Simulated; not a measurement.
## Converging the field response of a CaTiO3 (001), CaO faces film

Aim: a convergence study of the equivalent conductor thickness of a CaTiO3 (001), CaO faces film, with the cost of each setting.

Program: an electronic-structure code. Level of theory: plane-wave DFT, PBE, built-in PAW, in the first sound run; inputs show where later runs differ. Results are calculated unless marked as measured.

**1. Set-up**

The cell holds 12 atoms: 3 Ca, 7 O and 2 Ti. Its edges and angles: a = 3.830 Å, b = 3.830 Å, c = 25.660 Å, α = 90.0°, β = 90.0°, γ = 90.0°. It derives from CaTiO3 (perovskite CaTiO3). Vacuum lies along c.

**2. Run, setting first choice**

The first choice: the default cutoff of 420 eV, a 8×8×1 mesh, 18 Å of vacuum, 0.1 V/Å and a tight threshold. Each later run changes one input against this one; other functionals and files bring their own cutoffs.

Contents of input.yaml:

```yaml
crystal:
  lattice:
    - [3.83, 0.0, 0.0]
    - [0.0, 3.83, 0.0]
    - [0.0, 0.0, 25.66]
  atoms:
    - { symbol: Ca, position: [0.0, 0.0, 0.3507404521] }
    - { symbol: O, position: [0.5, 0.5, 0.3507404521] }
    - { symbol: Ti, position: [0.5, 0.5, 0.425370226] }
    - { symbol: O, position: [0.0, 0.5, 0.425370226] }
    - { symbol: O, position: [0.5, 0.0, 0.425370226] }
    - { symbol: Ca, position: [0.0, 0.0, 0.5] }
    - { symbol: O, position: [0.5, 0.5, 0.5] }
    - { symbol: Ti, position: [0.5, 0.5, 0.574629774] }
    - { symbol: O, position: [0.0, 0.5, 0.574629774] }
    - { symbol: O, position: [0.5, 0.0, 0.574629774] }
    - { symbol: Ca, position: [0.0, 0.0, 0.6492595479] }
    - { symbol: O, position: [0.5, 0.5, 0.6492595479] }
kpoints:
  mp_grid: { grid: [8, 8, 1] }
hamiltonian:
  xc: pbe
scf:
  occupations: { method: fixed }
  convergence: { dr2_threshold: 1.0e-10 }
efield:
  axis: 3
  dipole_correction: true
  ramp_position: 0.97
  ramp_width: 0.06
  amplitude: 0.1
output:
  write_potential: true
  write_density: true
  volumetric_format: npy
```

On the command line:

```bash
> dft run input.yaml --threads 4 --pin off --max-ram 6144MiB --backend cpu --events-out ev --progress --plain --runs-dir out
```

Numbers of over 12 decimals in the logs are rounded to 6 here.

Output:

```text
Engine: dft, x86_64-unknown-linux-gnu
Pseudopotentials: kind: paw
Pseudopotential: Ca, paw, valence charge 10, recommended cutoff 420 eV (normal), Ca.paw
Pseudopotential: O, paw, valence charge 6, recommended cutoff 420 eV (normal), O.paw
Pseudopotential: Ti, paw, valence charge 12, recommended cutoff 420 eV (normal), Ti.paw
Functional definition: PBE
  parameter kappa = 0.804
  parameter beta = 0.066725
  exchange = pbe_x(kappa = kappa, mu = beta*pi^2/3)
  correlation = pbe_c(beta = beta)
Crystal: 12 atoms, lattice volume = 376.404 Å³
Basis set: ecut = 420 eV, 7341 PW (Γ)
Bands: 60, of which v1, the nominal top of the filled ones, is band 48 counted from 1 (47 counted from 0)
Symmetry: 8 space group operations
k-points: 15 of 64
Non-local potential: Ca, projectors of the file, l = 0: 3, l = 1: 2, l = 2: 2
Non-local potential: O, projectors of the file, l = 0: 2, l = 1: 2, l = 2: 1
Non-local potential: Ti, projectors of the file, l = 0: 3, l = 1: 2, l = 2: 3, l = 3: 1
PAW form: soft (Blöchl's): semilocal exchange-correlation on the pseudo side does not see the compensation charge
PAW one-centre angular grid: Ca, 110 points (default); XC on 64 Gauss nodes
PAW one-centre angular grid: O, 110 points (default); XC on 64 Gauss nodes
PAW one-centre angular grid: Ti, 590 points (default); XC on 64 Gauss nodes
Initial density: superposition of atomic densities (neutral atoms: chi_scale 0, normalization atom, screened)
Initial wavefunctions: pseudopotential atomic-orbital guess
Functional: x = pbe(κ = 0.804, μ = 0.219515), c = pbe(β = 0.066725)
SCF iter   1: F=—  HF=-14455.660403 eV  |F-HF|=—  |Δ(HF+E_count)|=         —  Δρ=1.17e-1  dr2=5.89e1  ethr=3.10e-3  p=0.089 e·Å  D=4.29e-2 V/Å  ΔV_dip=-1.10 eV  dr2_dipole=1.75e-3  V_vac-E_F(+/−)=13.19/11.95 eV  ⟨swp⟩=5.3  Hψ=3287  notcnv=0  defer=125
efield: sawtooth ramp at fractional position 0.9700 (set: `efield.ramp_position`, or a place that a band, a saddle search or an elastic batch's reference lends), width 0.0600; the density the first Hamiltonian is built on has a dipole p = 0.089 e·Å; the dipole correction subtracts the counter field D = 4.29e-2 V/Å, which shifts the + side's vacuum level by -1.10 eV against the − side's; the planar-averaged density in the ramp window peaks in size at 7.2e-7 e/Å³
preconditioner: auto → Resta (q_TF=auto, 2.173 Å⁻¹)  ε∞=2.0  [insulator: Δε(μ)=5.507 eV  Ē_g=16.269 eV  n_scr=60 (ndim 8)  ℏωp=16.5 eV  f_vac=0.542  ε∞_Penn≈2.0  vacuum switching on, ρ_ref=1.9e-2 e/Å³]
SCF iter   2: F=—  HF=-14443.895578 eV  |F-HF|=—  |Δ(HF+E_count)|=    1.18e1  Δρ=9.44e-2  dr2=3.20e1  ethr=3.10e-3  p=0.064 e·Å  D=3.09e-2 V/Å  ΔV_dip=-0.79 eV  dr2_dipole=9.62e-3  V_vac-E_F(+/−)=5.64/4.10 eV  ⟨swp⟩=4.3  Hψ=2327  notcnv=0  defer=117  κ⁻¹=1.0e0(r=1)
SCF iter   3: F=—  HF=-14439.982717 eV  |F-HF|=—  |Δ(HF+E_count)|=    3.91e0  Δρ=2.72e-2  dr2=3.80e0  ethr=3.10e-3  p=0.095 e·Å  D=4.58e-2 V/Å  ΔV_dip=-1.18 eV  dr2_dipole=4.18e-3  V_vac-E_F(+/−)=4.83/3.66 eV  ⟨swp⟩=4.3  Hψ=2120  notcnv=0  defer=131  κ⁻¹=3.6e-2(r=2)
SCF iter   4: F=—  HF=-14439.211262 eV  |F-HF|=—  |Δ(HF+E_count)|=   7.71e-1  Δρ=1.22e-2  dr2=5.56e-1  ethr=3.10e-3  p=0.074 e·Å  D=3.54e-2 V/Å  ΔV_dip=-0.91 eV  dr2_dipole=3.01e-5  V_vac-E_F(+/−)=4.55/3.12 eV  ⟨swp⟩=2.8  Hψ=1390  notcnv=0  defer=134  κ⁻¹=2.5e-3(r=3)
SCF iter   5: F=—  HF=-14439.135332 eV  |F-HF|=—  |Δ(HF+E_count)|=   7.59e-2  Δρ=5.61e-3  dr2=1.15e-1  ethr=5.79e-4  p=0.073 e·Å  D=3.50e-2 V/Å  ΔV_dip=-0.90 eV  dr2_dipole=1.43e-5  V_vac-E_F(+/−)=3.88/2.44 eV  ⟨swp⟩=3.5  Hψ=1342  notcnv=0  defer=147  κ⁻¹=1.8e-3(r=4)
SCF iter   6: F=—  HF=-14439.129380 eV  |F-HF|=—  |Δ(HF+E_count)|=   5.95e-3  Δρ=2.57e-3  dr2=2.97e-2  ethr=1.19e-4  p=0.071 e·Å  D=3.42e-2 V/Å  ΔV_dip=-0.88 eV  dr2_dipole=4.20e-5  V_vac-E_F(+/−)=3.75/2.28 eV  ⟨swp⟩=3.3  Hψ=1257  notcnv=0  defer=145  κ⁻¹=3.1e-5(r=5)
SCF iter   7: F=—  HF=-14439.126566 eV  |F-HF|=—  |Δ(HF+E_count)|=   2.81e-3  Δρ=8.11e-4  dr2=3.89e-3  ethr=3.09e-5  p=0.074 e·Å  D=3.57e-2 V/Å  ΔV_dip=-0.92 eV  dr2_dipole=1.79e-6  V_vac-E_F(+/−)=3.66/2.24 eV  ⟨swp⟩=4.0  Hψ=1743  notcnv=0  defer=143  κ⁻¹=3.1e-6(r=6)
SCF iter   8: F=—  HF=-14439.126299 eV  |F-HF|=—  |Δ(HF+E_count)|=   2.67e-4  Δρ=3.63e-4  dr2=5.52e-4  ethr=4.05e-6  p=0.074 e·Å  D=3.58e-2 V/Å  ΔV_dip=-0.92 eV  dr2_dipole=2.27e-6  V_vac-E_F(+/−)=3.70/2.28 eV  ⟨swp⟩=2.5  Hψ=1120  notcnv=0  defer=150  κ⁻¹=1.3e-6(r=7)
SCF iter   9: F=—  HF=-14439.126252 eV  |F-HF|=—  |Δ(HF+E_count)|=   4.70e-5  Δρ=7.89e-5  dr2=5.46e-5  ethr=5.75e-7  p=0.074 e·Å  D=3.56e-2 V/Å  ΔV_dip=-0.91 eV  dr2_dipole=6.62e-8  V_vac-E_F(+/−)=3.70/2.27 eV  ⟨swp⟩=2.3  Hψ=1482  notcnv=0  defer=150  κ⁻¹=9.1e-8(r=8)
SCF iter  10: F=—  HF=-14439.126252 eV  |F-HF|=—  |Δ(HF+E_count)|=   2.96e-7  Δρ=7.90e-5  dr2=3.20e-5  ethr=5.68e-8  p=0.074 e·Å  D=3.56e-2 V/Å  ΔV_dip=-0.91 eV  dr2_dipole=4.32e-8  V_vac-E_F(+/−)=3.69/2.26 eV  ⟨swp⟩=2.0  Hψ=1138  notcnv=0  defer=132  κ⁻¹=1.4e-7(r=8)
SCF iter  11: F=—  HF=-14439.126243 eV  |F-HF|=—  |Δ(HF+E_count)|=   8.64e-6  Δρ=1.25e-5  dr2=6.29e-7  ethr=3.34e-8  p=0.074 e·Å  D=3.56e-2 V/Å  ΔV_dip=-0.91 eV  dr2_dipole=8.04e-9  V_vac-E_F(+/−)=3.69/2.27 eV  ⟨swp⟩=2.0  Hψ=1123  notcnv=0  defer=123  κ⁻¹=5.2e-7(r=8)
SCF iter  12: F=—  HF=-14439.125788 eV  |F-HF|=—  |Δ(HF+E_count)|=   4.55e-4  Δρ=5.47e-6  dr2=9.98e-8  ethr=6.55e-10  p=0.074 e·Å  D=3.56e-2 V/Å  ΔV_dip=-0.91 eV  dr2_dipole=8.54e-9  V_vac-E_F(+/−)=3.69/2.27 eV  ⟨swp⟩=2.0  Hψ=1306  notcnv=0  defer=120  κ⁻¹=4.6e-7(r=8)
SCF iter  13: F=—  HF=-14439.125788 eV  |F-HF|=—  |Δ(HF+E_count)|=   5.43e-8  Δρ=2.47e-6  dr2=1.35e-8  ethr=1.04e-10  p=0.074 e·Å  D=3.56e-2 V/Å  ΔV_dip=-0.91 eV  dr2_dipole=2.59e-10  V_vac-E_F(+/−)=3.69/2.27 eV  ⟨swp⟩=2.0  Hψ=1155  notcnv=0  defer=120  κ⁻¹=2.0e-7(r=8)
SCF iter  14: F=—  HF=-14439.125788 eV  |F-HF|=—  |Δ(HF+E_count)|=   1.57e-8  Δρ=1.12e-6  dr2=3.20e-9  ethr=1.40e-11  p=0.074 e·Å  D=3.56e-2 V/Å  ΔV_dip=-0.91 eV  dr2_dipole=3.07e-13  V_vac-E_F(+/−)=3.69/2.27 eV  ⟨swp⟩=2.0  Hψ=1333  notcnv=0  defer=120  κ⁻¹=1.1e-7(r=8)
SCF iter  15: F=—  HF=-14439.125788 eV  |F-HF|=—  |Δ(HF+E_count)|=   2.40e-9  Δρ=4.42e-7  dr2=4.56e-10  ethr=3.33e-12  p=0.074 e·Å  D=3.56e-2 V/Å  ΔV_dip=-0.91 eV  dr2_dipole=2.50e-12  V_vac-E_F(+/−)=3.69/2.27 eV  ⟨swp⟩=2.0  Hψ=1173  notcnv=0  defer=120  κ⁻¹=4.7e-7(r=8)
SCF iter  16: F=-14439.125788 eV  HF=-14439.125788 eV  |F-HF|=2.55e-11  |Δ(HF+E_count)|=  3.58e-10  Δρ=2.04e-7  dr2=9.17e-11  ethr=1.00e-12  p=0.074 e·Å  D=3.56e-2 V/Å  ΔV_dip=-0.91 eV  dr2_dipole=1.48e-12  V_vac-E_F(+/−)=3.69/2.27 eV  ⟨swp⟩=33.6  Hψ=5173  notcnv=0
SCF 1 converged in 16 iterations: F = -14439.125788 eV  dr2 = 9.17e-11
  greatest PAW one-centre occupation: 0.999 electrons in one spin orbital (limit 2), on the Ti atom at site 2 (counted from 0), in its partial waves of l = 0
WARN: The output density's exchange-correlation potential varies sharply where the density is thin. Do not read a vacuum level from v_tot or v_xc, or from such a field of the output density. On a cell that repeats whose density bears no net charge and no dipole along the vacuum's axis use v_es (v_loc + v_h of the components); under efield.dipole_correction with no amplitude use v_es + v_field, which holds any externa [...]
SCF converged after 16 iterations
Stability not checked: this state was not tested for a lower state beside it, because the mixer in use, unlike msr1, does not test its closes by its own steps (another_mixer; see scf.mixing.algorithm and scf.lower_state_search)
Free energy (F): -14439.125788 eV
Harris-Foulkes:  -14439.125788 eV  (|F-HF|=2.55e-11)
Internal energy: -14439.125788 eV  (E = F + TS)
E sigma→0 (E₀):  -14439.125788 eV
Fermi energy:    1.675835 eV
Dipole field:    D = 0.035622 V/Å  (p = 0.074098 e·Å, saw-weighted, corrected)
Work function:   not extracted (applied field tilts the vacuum); planar V_es + V_field profile in the machine report
Levels:          The Fermi level and band energies are counted from a zero that moves with the ramp; work functions are not
--- Per-component energies (eV) ---
  E_band       = -1395.687351
  E_kinetic    = 2610.170506
  E_local      = -107551.373949  (includes V_loc(G=0)·N_el)
  E_nonlocal   = 529.053626
  E_hartree    = 52609.597919
  E_xc         = -1130.834623
  E_vxc        = -1426.647421  (∫ρ·V_xc dr)
  E_paw        = -5770.726147  (= ΣΔE_a)
  E_vpaw       = -776.099032  (= ΣTr[D̂ρ^β])
  E_aug_tail   = 0.017448  (compensation charges beyond the density's cutoff)
  E_efield     = -0.006090  (sawtooth field / dipole correction)
  E_vefield    = -0.004770  (∫n·V_field dr)
  E_ewald      = 44264.975523
  E_smearing   = -0.000000  (= −TS)
  E_closure    = 0.000000  (closes the sum)
  Σ components = -14439.125788   (vs F -14439.125788, Δ=0.00e0)
--- Band table (eV; the first three rows and the last of 15) ---
  k-point 0: bands = [... 44 lower, 1.0516, 1.0516, 1.2689, 1.2689, 3.3472, 3.7529, 3.7717, 3.8912, ... 8 higher]
  k-point 1: bands = [... 44 lower, 0.7806, 0.8893, 1.0693, 1.1823, 3.4758, 3.8631, 4.1326, 4.2269, ... 8 higher]
  k-point 2: bands = [... 44 lower, 0.6422, 1.0574, 1.0700, 1.1330, 3.8666, 4.2333, 4.4547, 4.8778, ... 8 higher]
  k-point 14: bands = [... 44 lower, 1.4433, 1.4433, 1.5992, 1.6758, 5.8716, 5.8716, 5.9993, 5.9993, ... 8 higher]
```

Elapsed: 12 s, on 4 threads of Intel Xeon Platinum 8488C (Sapphire Rapids), shared host; peak memory 1 GiB; 42 s of CPU time.

This step gave:

| Item | Value |
| --- | --- |
| gap on the k-mesh | 1.671 eV |
| dipole along the normal | 0.07410 e·Å |
| equivalent conductor thickness p/(ε₀AE) | 9.141 Å |

Running mean over 3.83 Å of the planar mean, with the applied field; the ramp of the sawtooth is left out. Electron's electrostatic potential energy less the highest filled level against z:

z (Å), electron's electrostatic potential energy less the highest filled level (eV) and a bar from the least value:
```
        3       2.49 ###########################
        4       2.59 ###########################
        5       2.67 ###########################
        6       2.65 ###########################
        7       1.07 ######################
        8      -1.03 ##############
        9      -3.14 #######
       10      -5.10 
       11      -5.03 
       12      -4.98 
       13      -4.96 
       14      -4.95 #
       15      -5.00 
       16      -4.83 #
       17      -1.83 ###########
       18      -0.49 ################
       19       2.38 ##########################
       20       3.22 #############################
       21       3.37 ##############################
       22       3.47 ##############################
```

The dipole corresponds to a conductor 9.141 Å thick.

**3. Single point, box 25.7 Å**

Edit input.yaml of step 2 so:

```diff
@@ -31,2 +31,4 @@
   amplitude: 0.1
+basis:
+  ecutwfc: "250 eV"
 output:
```

Output:

```text
Warning: basis.ecutwfc = 250 eV is below the records' recommended 420 eV, and the density's cutoff is lower with it unless basis.ecutrho_ratio is high enough to keep the records' density cutoff: compare with a run at a higher cutoff
[...]
k-point 0: bands = [... 44 lower, 0.9971, 0.9971, 1.1701, 1.1701, 3.2849, 3.7019, 3.7678, 3.9115, ... 8 higher]
  k-point 1: bands = [... 44 lower, 0.7291, 0.8318, 1.0286, 1.1242, 3.4201, 3.8214, 4.1145, 4.2165, ... 8 higher]
  k-point 2: bands = [... 44 lower, 0.5675, 0.9964, 1.0186, 1.0892, 3.8157, 4.1923, 4.4433, 4.8186, ... 8 higher]
  k-point 14: bands = [... 44 lower, 1.3831, 1.3831, 1.4746, 1.5797, 5.8259, 5.8259, 5.9924, 5.9924, ... 8 higher]
[key lines of the parts left out:]
SCF converged after 16 iterations
Free energy (F): -14424.665009 eV
Fermi energy:    1.579708 eV
Dipole field:    D = 0.035686 V/Å  (p = 0.074232 e·Å, saw-weighted, corrected)
```

The job ended after 4.9 s (4 threads; peak memory 0.64 GiB).

The dipole corresponds to a conductor 9.157 Å thick, +0.18 % from the first choice, at 0.44 times its CPU time.

**4. Run, box 25.7 Å**

Edit input.yaml of step 3 so:

```diff
@@ -32,3 +32,3 @@
 basis:
-  ecutwfc: "250 eV"
+  ecutwfc: "330 eV"
 output:
```

Output:

```text
[...]
Crystal: 12 atoms, lattice volume = 376.404 Å³
Basis set: ecut = 330 eV, 5105 PW (Γ)
Bands: 60, of which v1, the nominal top of the filled ones, is band 48 counted from 1 (47 counted from 0)
Symmetry: 8 space group operations
k-points: 15 of 64
[...]
k-point 0: bands = [... 44 lower, 1.0544, 1.0544, 1.2693, 1.2693, 3.3335, 3.7424, 3.7578, 3.8765, ... 8 higher]
  k-point 1: bands = [... 44 lower, 0.7812, 0.8923, 1.0702, 1.1852, 3.4623, 3.8523, 4.1165, 4.2106, ... 8 higher]
  k-point 2: bands = [... 44 lower, 0.6396, 1.0586, 1.0689, 1.1340, 3.8539, 4.2225, 4.4387, 4.8588, ... 8 higher]
  k-point 14: bands = [... 44 lower, 1.4514, 1.4514, 1.6093, 1.6883, 5.8586, 5.8586, 5.9883, 5.9883, ... 8 higher]
[key lines of the parts left out:]
SCF converged after 16 iterations
Free energy (F): -14437.775049 eV
Fermi energy:    1.688323 eV
Dipole field:    D = 0.035670 V/Å  (p = 0.074198 e·Å, saw-weighted, corrected)
```

Wall time 6.8 s (4 threads); peak memory 0.8 GiB; 26 s of CPU time.

The dipole corresponds to a conductor 9.153 Å thick, +0.13 % from the first choice, at 0.62 times its CPU time.

**5. Run, box 25.7 Å (run 2)**

Edit input.yaml of step 4 so:

```diff
@@ -32,3 +32,3 @@
 basis:
-  ecutwfc: "330 eV"
+  ecutwfc: "600 eV"
 output:
```

Output:

```text
[...]
Crystal: 12 atoms, lattice volume = 376.404 Å³
Basis set: ecut = 600 eV, 12607 PW (Γ)
Bands: 60, of which v1, the nominal top of the filled ones, is band 48 counted from 1 (47 counted from 0)
Symmetry: 8 space group operations
k-points: 15 of 64
[...]
k-point 0: bands = [... 44 lower, 1.0519, 1.0519, 1.2691, 1.2691, 3.3435, 3.7500, 3.7716, 3.8910, ... 8 higher]
  k-point 1: bands = [... 44 lower, 0.7806, 0.8896, 1.0691, 1.1825, 3.4722, 3.8604, 4.1324, 4.2267, ... 8 higher]
  k-point 2: bands = [... 44 lower, 0.6423, 1.0575, 1.0700, 1.1330, 3.8632, 4.2309, 4.4546, 4.8776, ... 8 higher]
  k-point 14: bands = [... 44 lower, 1.4434, 1.4434, 1.5993, 1.6760, 5.8715, 5.8715, 5.9991, 5.9991, ... 8 higher]
[key lines of the parts left out:]
SCF converged after 16 iterations
Free energy (F): -14439.169707 eV
Fermi energy:    1.675973 eV
Dipole field:    D = 0.035631 V/Å  (p = 0.074117 e·Å, saw-weighted, corrected)
```

It took 18 s on 4 threads; peak memory 1.5 GiB; 70 s of CPU time.

The dipole corresponds to a conductor 9.143 Å thick, +0.03 % from the first choice, at 1.6 times its CPU time.

**6. Run, box 25.7 Å (run 3)**

Edit input.yaml of step 5 so:

```diff
@@ -19,3 +19,3 @@
 kpoints:
-  mp_grid: { grid: [8, 8, 1] }
+  mp_grid: { grid: [1, 1, 1] }
 hamiltonian:
@@ -31,4 +31,2 @@
   amplitude: 0.1
-basis:
-  ecutwfc: "600 eV"
 output:
```

Output:

```text
[...]
Crystal: 12 atoms, lattice volume = 376.404 Å³
Basis set: ecut = 420 eV, 7341 PW (Γ)
Bands: 60, of which v1, the nominal top of the filled ones, is band 48 counted from 1 (47 counted from 0)
Symmetry: 8 space group operations
k-points: 1
[...]
Internal energy: -14418.749469 eV  (E = F + TS)
E sigma→0 (E₀):  -14418.749469 eV
Fermi energy:    2.048560 eV
Dipole field:    D = 0.044071 V/Å  (p = 0.091673 e·Å, saw-weighted, corrected)
Work function:   not extracted (applied field tilts the vacuum); planar V_es + V_field profile in the machine report
[...]
--- Band table (eV) ---
  k-point 0: bands = [... 44 lower, 1.9352, 1.9352, 2.0486, 2.0486, 2.3896, 2.4535, 3.0806, 3.1473, ... 8 higher]
[key lines of the parts left out:]
SCF converged after 22 iterations
Free energy (F): -14418.749469 eV
```

Run time: 1.8 s. Hardware: 4 threads; peak memory 0.47 GiB.

The dipole corresponds to a conductor 11.309 Å thick, +23.72 % from the first choice, at 0.13 times its CPU time.

**7. Run, box 25.7 Å (run 4)**

Edit input.yaml of step 6 so:

```diff
@@ -19,3 +19,3 @@
 kpoints:
-  mp_grid: { grid: [1, 1, 1] }
+  mp_grid: { grid: [2, 2, 1] }
 hamiltonian:
```

Output:

```text
[...]
Crystal: 12 atoms, lattice volume = 376.404 Å³
Basis set: ecut = 420 eV, 7341 PW (Γ)
Bands: 60, of which v1, the nominal top of the filled ones, is band 48 counted from 1 (47 counted from 0)
Symmetry: 8 space group operations
k-points: 3 of 4
[...]
Work function:   not extracted (applied field tilts the vacuum); planar V_es + V_field profile in the machine report
[...]
--- Band table (eV) ---
  k-point 0: bands = [... 44 lower, 1.1372, 1.1372, 1.3281, 1.3281, 3.3239, 3.6515, 3.7102, 3.7637, ... 8 higher]
  k-point 1: bands = [... 44 lower, 0.6335, 0.9392, 0.9606, 1.4437, 4.4310, 4.9927, 5.2377, 5.3552, ... 8 higher]
  k-point 2: bands = [... 44 lower, 1.4403, 1.4403, 1.6983, 1.7717, 5.8041, 5.8041, 5.9349, 5.9349, ... 8 higher]
[key lines of the parts left out:]
SCF converged after 17 iterations
Free energy (F): -14438.335694 eV
Fermi energy:    1.771721 eV
Dipole field:    D = 0.036781 V/Å  (p = 0.076509 e·Å, saw-weighted, corrected)
```

It took 1.9 s on 4 threads; peak memory 0.69 GiB; 6.4 s of CPU time.

The dipole corresponds to a conductor 9.438 Å thick, +3.25 % from the first choice, at 0.15 times its CPU time.

**8. Single point, box 25.7 Å (run 2)**

Edit input.yaml of step 7 so:

```diff
@@ -19,3 +19,3 @@
 kpoints:
-  mp_grid: { grid: [2, 2, 1] }
+  mp_grid: { grid: [4, 4, 1] }
 hamiltonian:
```

Output:

```text
[...]
Crystal: 12 atoms, lattice volume = 376.404 Å³
Basis set: ecut = 420 eV, 7341 PW (Γ)
Bands: 60, of which v1, the nominal top of the filled ones, is band 48 counted from 1 (47 counted from 0)
Symmetry: 8 space group operations
k-points: 6 of 16
[...]
k-point 0: bands = [... 44 lower, 1.0582, 1.0582, 1.2743, 1.2743, 3.3468, 3.7523, 3.7669, 3.8859, ... 8 higher]
  k-point 1: bands = [... 44 lower, 0.6466, 1.0614, 1.0730, 1.1347, 3.8662, 4.2325, 4.4503, 4.8741, ... 8 higher]
  k-point 2: bands = [... 44 lower, 0.6562, 0.9432, 0.9704, 1.4428, 4.5527, 5.0185, 5.2846, 5.4783, ... 8 higher]
  k-point 5: bands = [... 44 lower, 1.4466, 1.4466, 1.6065, 1.6829, 5.8702, 5.8702, 5.9978, 5.9978, ... 8 higher]
[key lines of the parts left out:]
SCF converged after 17 iterations
Free energy (F): -14439.105153 eV
Fermi energy:    1.682909 eV
Dipole field:    D = 0.035626 V/Å  (p = 0.074107 e·Å, saw-weighted, corrected)
```

Wall time 4.6 s (4 threads); peak memory 0.78 GiB; 17 s of CPU time.

The dipole corresponds to a conductor 9.142 Å thick, +0.01 % from the first choice, at 0.39 times its CPU time.

(Continued in part 2 of 3.)

[Logs are printed without paths, hosts, clocks, repeated set-up lines and the standing remarks that a program may print on its own settings, such as how far it seeks lower states.]

[Hosts, paths, dates, database ids (printed as entryN), source tags and the programs' standing remarks are cut or masked in the printed files.]

[Maps of the electrostatic potential energy from the program leave out the sawtooth potential of an applied field or a dipole correction, so their vacuum need not be flat; planar profiles and work functions include it.]
